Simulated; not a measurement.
# Sr2PH (built on the sites of a database entry of Sr2HN): phonons and vibrational spectra

Wanted: phonon frequencies of Sr2PH (built on the sites of a database entry of Sr2HN) and what follows from them.

Method: DFT PBEsol, scalar-relativistic, plane waves, PAW.

The structure was built from a prototype and need not be the compound's stable phase.

### Step 1. The structure

Symmetry: R-3m, No. 166, trigonal system. Conventional cell: a = 3.870 Å, b = 3.870 Å, c = 19.188 Å, α = 90.00°, β = 90.00°, γ = 120.00°. Nearest to Sr lie 3 P at 2.63 Å and 3 H at 2.88 Å. Nearest to H lie 6 Sr at 2.88 Å. Nearest to P lie 6 Sr at 2.63 Å. Farther neighbours are not listed.

### Step 2. Coarse relaxation

A rough relaxation comes first, because large forces or stress need no tight tolerances yet.

File input.yaml:

```yaml
crystal:
  lattice:
    - [1.93514, 1.11725, 6.39609]
    - [-1.93514, 1.11725, 6.39609]
    - [0.0, -2.2345, 6.39609]
  atoms:
    - { symbol: Sr, position: [0.76125588, 0.76125588, 0.76125588] }
    - { symbol: Sr, position: [0.23874412, 0.23874412, 0.23874412] }
    - { symbol: H, position: [0.0, 0.0, 0.0] }
    - { symbol: P, position: [0.5, 0.5, 0.5] }
kpoints:
  mp_grid: { grid: [6, 6, 6] }
hamiltonian:
  xc: pbesol
scf:
  occupations: { method: gaussian, width: 0.1 }
output:
  forces: true
  stress: true
  eigenvalues: true
relax:
  adjacent_minimum: "off"
  f_tol: 0.05
  max_steps: 80
  cell: { stress_tol: 0.5 }
```

The run is started by

```sh
$ dft run input.yaml --threads 8 --pin off --max-ram 14336MiB --backend cpu --events-out ev --progress --plain --runs-dir out
```

Numbers of over 12 decimals in the logs are rounded to 6 here.

What it wrote:

```text
The last accepted step is kept in <dir> (removed where the run ends without a failure and the disk answers)
[...]
cell:  # Å, volume = 102.0725 Å³
    - [2.160676, 1.247467, 6.311593]
    - [-2.160676, 1.247467, 6.311593]
    - [0, -2.494934, 6.311593]
  atoms:
    - { symbol: Sr, position: [0.751243, 0.751243, 0.751243] }
    - { symbol: Sr, position: [0.248757, 0.248757, 0.248757] }
    - { symbol: H, position: [0, 0, 0] }
    - { symbol: P, position: [0.500000, 0.500000, 0.5] }
[key lines of the parts left out:]
SCF converged after 5 iterations
Free energy (F): -7743.355714 eV
Fermi energy:    6.324893 eV
P = ⅓ Tr σ = 0.0796 GPa (0.796 kbar)
```

Elapsed: 1.6 s, on 8 threads of AMD EPYC 9R45, shared host; peak memory 0.53 GiB; 9.6 s of CPU time.

Relaxation path:

| step | energy less that of the first step (eV) | largest force component (eV/Å) | pressure (GPa) | volume (Å³) |
| --- | --- | --- | --- | --- |
| 1 | 0.0000 | 3.9640 | 22.40 | 82.97 |
| 2 | -1.4689 | 0.4338 | 6.78 | 90.42 |
| 3 | -1.7499 | 0.3110 | 2.46 | 98.58 |
| 4 | -1.8096 | 0.1049 | 0.34 | 102.17 |
| 5 | -1.8146 | 0.0308 | -0.02 | 102.07 |
| 6* | -1.8243 | 0.0298 | 0.08 | 102.07 |

Relaxation steps marked * repeat the geometry before them on a plane-wave basis chosen anew for their cell, so energy and pressure can jump there.

Forces are held to the 12 operations that the run works with; a distortion that breaks them can't arise in this run.

| conventional cell, symmetrised | before | after | change |
| --- | --- | --- | --- |
| a (Å) | 3.870 | 4.321 | +11.7 % |
| b (Å) | 3.870 | 4.321 | +11.7 % |
| c (Å) | 19.188 | 18.935 | -1.3 % |
| volume (Å³/atom) | 20.74 | 25.52 | +23.0 % |

The atoms that moved most (Å, as changes of fractional coordinates times the final cell):

| atom | dx | dy | dz | length |
| --- | --- | --- | --- | --- |
| Sr1 | 0.000 | 0.000 | -0.190 | 0.190 |
| Sr2 | 0.000 | 0.000 | 0.190 | 0.190 |

The relaxed structure:

```xyz
4
Lattice="2.1607 1.2475 6.3116 -2.1607 1.2475 6.3116 0.0000 -2.4949 6.3116" Properties=species:S:1:pos:R:3 pbc="T T T"
Sr    0.0000    0.0000   14.2246
Sr    0.0000    0.0000    4.7102
H     0.0000    0.0000    0.0000
P     0.0000    0.0000    9.4674
```

This step gave:

* pressure: 0.07959 GPa
* gap on the k-mesh: 1.263 eV
* volume per atom: 25.52 Å³
* direct gap on mesh: 1.331 eV

In this step the volume went from 20.74 to 25.52 Å³/atom.

### Step 3. Bringing the structure to rest

The cell and atoms are relaxed, since residual forces and stress would shift the frequencies.

File input.yaml:

```yaml
crystal:
  lattice:
    - [2.1606758602, 1.2474667895, 6.3115925117]
    - [-2.1606758602, 1.2474667895, 6.3115925117]
    - [0.0, -2.4949335791, 6.3115925117]
  atoms:
    - { symbol: Sr, position: [0.7512425809, 0.7512425809, 0.7512425809] }
    - { symbol: Sr, position: [0.2487574191, 0.2487574191, 0.2487574191] }
    - { symbol: H, position: [0.0, 0.0, 0.0] }
    - { symbol: P, position: [0.5, 0.5, 0.5] }
kpoints:
  mp_grid: { grid: [6, 6, 6] }
hamiltonian:
  xc: pbesol
scf:
  occupations: { method: gaussian, width: 0.02 }
output:
  forces: true
  stress: true
  eigenvalues: true
relax:
  adjacent_minimum: "off"
  f_tol: 0.005
  max_steps: 80
  cell: { stress_tol: 0.05 }
```

What it wrote:

```text
[...]
Crystal: 4 atoms, lattice volume = 102.073 Å³
Basis set: ecut = 420 eV, 1995 PW (Γ), FFT grids on a1−a3, a2−a3, a3, exchange–correlation on 60×60×96 points (8 copies of the dense FFT grid, shifted against one another)
Bands: 17, of which v1, the nominal top of the filled ones, is band 13 counted from 1 (12 counted from 0)
Symmetry: 12 space group operations
[...]
--- Relaxed structure (5 steps of the walk, 5 accepted, 1 SCFs on fresh bases) ---
[...]
cell:  # Å, volume = 101.5881 Å³
    - [2.168613, 1.252049, 6.235743]
    - [-2.168613, 1.252049, 6.235743]
    - [0, -2.504098, 6.235743]
  atoms:
    - { symbol: Sr, position: [0.750567, 0.750567, 0.750567] }
    - { symbol: Sr, position: [0.249433, 0.249433, 0.249433] }
    - { symbol: H, position: [0, 0, 0] }
    - { symbol: P, position: [0.500000, 0.500000, 0.500000] }
[key lines of the parts left out:]
SCF converged after 5 iterations
Free energy (F): -7743.356796 eV
Fermi energy:    6.361724 eV
P = ⅓ Tr σ = -0.0116 GPa (-0.116 kbar)
```

Run time: 1.8 s. Hardware: 8 threads; peak memory 0.53 GiB; 10 s of CPU time.

Relaxation path:

| step | energy less that of the first step (eV) | largest force component (eV/Å) | pressure (GPa) | volume (Å³) |
| --- | --- | --- | --- | --- |
| 1 | 0.0000 | 0.0299 | 0.08 | 102.07 |
| 2 | -0.0002 | 0.0652 | -0.18 | 102.02 |
| 3 | -0.0009 | 0.0083 | -0.08 | 101.95 |
| 4 | -0.0011 | 0.0025 | -0.04 | 101.77 |
| 5 | -0.0011 | 0.0028 | -0.01 | 101.59 |
| 6* | -0.0011 | 0.0028 | -0.01 | 101.59 |

Relaxation steps marked * repeat the geometry before them on a plane-wave basis chosen anew for their cell, so energy and pressure can jump there.

The run keeps the 12 symmetry operations that it works with, so distortions that break them were not tested.

| conventional cell, symmetrised | before | after | change |
| --- | --- | --- | --- |
| a (Å) | 4.321 | 4.337 | +0.4 % |
| b (Å) | 4.321 | 4.337 | +0.4 % |
| c (Å) | 18.935 | 18.707 | -1.2 % |
| volume (Å³/atom) | 25.52 | 25.40 | -0.5 % |

The atoms that moved most (Å, as changes of fractional coordinates times the final cell):

| atom | dx | dy | dz | length |
| --- | --- | --- | --- | --- |
| Sr1 | 0.000 | 0.000 | -0.013 | 0.013 |
| Sr2 | 0.000 | 0.000 | 0.013 | 0.013 |

Final coordinates:

```xyz
4
Lattice="2.1686 1.2520 6.2357 -2.1686 1.2520 6.2357 0.0000 -2.5041 6.2357" Properties=species:S:1:pos:R:3 pbc="T T T"
Sr    0.0000    0.0000   14.0410
Sr    0.0000    0.0000    4.6662
H     0.0000    0.0000    0.0000
P     0.0000    0.0000    9.3536
```

Numbers from this step:

```
pressure           : -0.01164 GPa
gap on the k-mesh  : 1.296 eV
volume per atom    : 25.40 Å³
direct gap on mesh : 1.360 eV
```

In this step the volume went from 25.52 to 25.40 Å³/atom.

### Step 4. Tight relaxation, k-mesh 6×6×6

Phonons need a cell at rest on their own settings, so the relaxation is repeated with tight tolerances on forces and stress on the k mesh and occupations of the first response run.

File input.yaml:

```yaml
crystal:
  lattice:
    - [2.1686127525, 1.2520491564, 6.2357425031]
    - [-2.1686127525, 1.2520491564, 6.2357425031]
    - [0.0, -2.5040983129, 6.2357425031]
  atoms:
    - { symbol: Sr, position: [0.7505671871, 0.7505671871, 0.7505671871] }
    - { symbol: Sr, position: [0.2494328129, 0.2494328129, 0.2494328129] }
    - { symbol: H, position: [0.0, 0.0, 0.0] }
    - { symbol: P, position: [0.5, 0.5, 0.5] }
kpoints:
  mp_grid: { grid: [6, 6, 6] }
hamiltonian:
  xc: pbesol
scf:
  occupations: { method: fixed }
output:
  forces: true
  stress: true
  eigenvalues: true
relax:
  adjacent_minimum: "off"
  f_tol: 0.001
  max_steps: 60
  cell: { stress_tol: 0.01 }
```

What it wrote:

```text
[...]
Crystal: 4 atoms, lattice volume = 101.588 Å³
Basis set: ecut = 420 eV, 2019 PW (Γ), FFT grids on a1−a3, a2−a3, a3, exchange–correlation on 60×60×90 points (8 copies of the dense FFT grid, shifted against one another)
Bands: 17, of which v1, the nominal top of the filled ones, is band 13 counted from 1 (12 counted from 0)
Symmetry: 12 space group operations
[...]
--- Relaxed structure (3 steps of the walk, 2 accepted, 1 SCFs on fresh bases) ---
[...]
cell:  # Å, volume = 101.5409 Å³
    - [2.168316, 1.251878, 6.234552]
    - [-2.168316, 1.251878, 6.234552]
    - [0, -2.503755, 6.234552]
  atoms:
    - { symbol: Sr, position: [0.750525, 0.750525, 0.750525] }
    - { symbol: Sr, position: [0.249475, 0.249475, 0.249475] }
    - { symbol: H, position: [0, 0, 0] }
    - { symbol: P, position: [0.5, 0.5, 0.500000] }
[key lines of the parts left out:]
SCF converged after 7 iterations
Free energy (F): -7743.356797 eV
Fermi energy:    5.719511 eV
P = ⅓ Tr σ = -0.0064 GPa (-0.064 kbar)
```

Run time: 1.2 s. Hardware: 8 threads; peak memory 0.54 GiB; 6.9 s of CPU time.

Little changed from the start: no atom moved by 0.005 Å and no cell edge by 0.1 %.

Numbers from this step:

```yaml
pressure: -0.006352 GPa
gap_on_the_k_mesh: 1.294 eV
volume_per_atom: 25.39 Å³
direct_gap_on_mesh: 1.358 eV
```

The largest force component left is 0.67 meV/Å and the pressure is -0.006 GPa, within the tolerances set. The cell now holds 25.39 Å³/atom.

### Step 5. A first phonon run

The phonons are first tried on the mesh that the gap suggested.

File input.yaml:

```yaml
crystal:
  lattice:
    - [2.1683156486, 1.2518776234, 6.2345520272]
    - [-2.1683156486, 1.2518776234, 6.2345520272]
    - [0.0, -2.5037552468, 6.2345520272]
  atoms:
    - { symbol: Sr, position: [0.7505252743, 0.7505252743, 0.7505252743] }
    - { symbol: Sr, position: [0.2494747257, 0.2494747257, 0.2494747257] }
    - { symbol: H, position: [0.0, 0.0, 0.0] }
    - { symbol: P, position: [0.5, 0.5, 0.5] }
kpoints:
  mp_grid: { grid: [6, 6, 6] }
hamiltonian:
  xc: pbesol
scf:
  occupations: { method: fixed }
output:
  eigenvalues: true
phonons:
  method: dfpt
  dielectric: true
  rigid_motions: translations
  raman: true
```

What it wrote:

```text
[...]
Crystal: 4 atoms, lattice volume = 101.541 Å³
Basis set: ecut = 420 eV, 2019 PW (Γ), exchange–correlation on 90×90×90 points (8 copies of the dense FFT grid, shifted against one another)
Bands: 17, of which v1, the nominal top of the filled ones, is band 13 counted from 1 (12 counted from 0)
Symmetry: 12 space group operations
k-points: 68 of 216 (irreducible under 2 space group operations, time reversal used)
[...]
ω (cm⁻¹)  modes    IR ((D/Å)²/amu)  static Raman (Å⁴/amu)  depolarisation
        107.67      2             0.0000                22.6276           0.750
        158.68      1             0.0000               706.6322           0.031
        206.16      2            56.9312                 0.0000               —
        273.00      1             6.1585                 0.0000               —
        321.61      2            45.5417                 0.0000               —
        669.34      1            46.0222                 0.0000               —
[key lines of the parts left out:]
SCF converged after 8 iterations
Free energy (F): -7743.356797 eV
Fermi energy:    5.719514 eV
```

Run time: 53 s. Hardware: 8 threads; peak memory 2 GiB; 6.4 min of CPU time.

Numbers from this step:

| Item | Value |
| --- | --- |
| sum-rule residual before enforcement | 2.45e-4 eV/Å² |
| miss of the charge sum rule | 0.001003 e |
| estimated error of the dielectric tensor | 0.01976 |
| estimated error of the Born charges | 0.01346 e |
| point group | -3m |
| highest optical mode at the zone centre (no LO-TO term) | 561.5 cm⁻¹ |
| lowest optical zone-centre mode | 107.7 cm⁻¹ |
| mean high-frequency dielectric constant | 6.745 |
| largest Born charge (third of the trace) | -3.127 e |
| mean static dielectric constant | 22.27 |
| top of the zone-centre spectrum with the field | 669.3 cm⁻¹ |

The highest optical mode at Γ without the field comes at 561.5 cm⁻¹, but the log warns of the mesh: “the force constants stand on the 6×6×6 k-mesh, whose period is 13.52 times the interband length at k = (0.0000, -0.5000, -0.5000), direct gap 1.727 eV, under 14: take them and everything formed from them as unconverged”.

### Step 6. Tight relaxation, k-mesh 9×9×9

The k mesh is raised to 9×9×9 since a zone-centre run on the first mesh warned that it was too coarse for the force constants, and the cell is relaxed again on it.

input.yaml, the sections that differ from step 5:

```yaml
kpoints:
  mp_grid: { grid: [9, 9, 9] }
output:
  forces: true
  stress: true
  eigenvalues: true
relax:
  adjacent_minimum: "off"
  f_tol: 0.001
  max_steps: 60
  cell: { stress_tol: 0.01 }
# crystal, hamiltonian, scf: as in step 5
# phonons: removed
```

What it wrote:

```text
[...]
Crystal: 4 atoms, lattice volume = 101.541 Å³
Basis set: ecut = 420 eV, 2019 PW (Γ), FFT grids on a1−a3, a2−a3, a3, exchange–correlation on 60×60×90 points (8 copies of the dense FFT grid, shifted against one another)
Bands: 17, of which v1, the nominal top of the filled ones, is band 13 counted from 1 (12 counted from 0)
Symmetry: 12 space group operations
[...]
--- Relaxed structure (1 steps of the walk, 1 accepted, 1 SCFs on fresh bases) ---
[...]
cell:  # Å, volume = 101.5409 Å³
    - [2.168316, 1.251878, 6.2345520272]
    - [-2.168316, 1.251878, 6.2345520272]
    - [0.0, -2.503755, 6.2345520272]
  atoms:
    - { symbol: Sr, position: [0.750525, 0.750525, 0.750525] }
    - { symbol: Sr, position: [0.249475, 0.249475, 0.249475] }
    - { symbol: H, position: [0.0, 0.0, 0.0] }
    - { symbol: P, position: [0.500000, 0.500000, 0.500000] }
[key lines of the parts left out:]
SCF converged after 7 iterations
Free energy (F): -7743.356913 eV
Fermi energy:    5.715910 eV
P = ⅓ Tr σ = -0.0063 GPa (-0.063 kbar)
```

Run time: 1.2 s. Hardware: 8 threads; peak memory 0.6 GiB.

Little changed from the start: no atom moved by 0.005 Å and no cell edge by 0.1 %.

Numbers from this step:

```yaml
pressure: -0.006251 GPa
gap_on_the_k_mesh: 1.368 eV
direct_gap_on_mesh: 1.429 eV
```

The largest force component left is 0.37 meV/Å and the pressure is -0.006 GPa, within the tolerances set. The cell now holds 25.39 Å³/atom.

(Part 1 of 3 ends here.)

[Logs are printed without paths, hosts, clocks, repeated set-up lines and the standing remarks that a program may print on its own settings, such as how far it seeks lower states.]

[Hosts, paths, dates, database ids (printed as entryN), source tags and the programs' standing remarks are cut or masked in the printed files.]
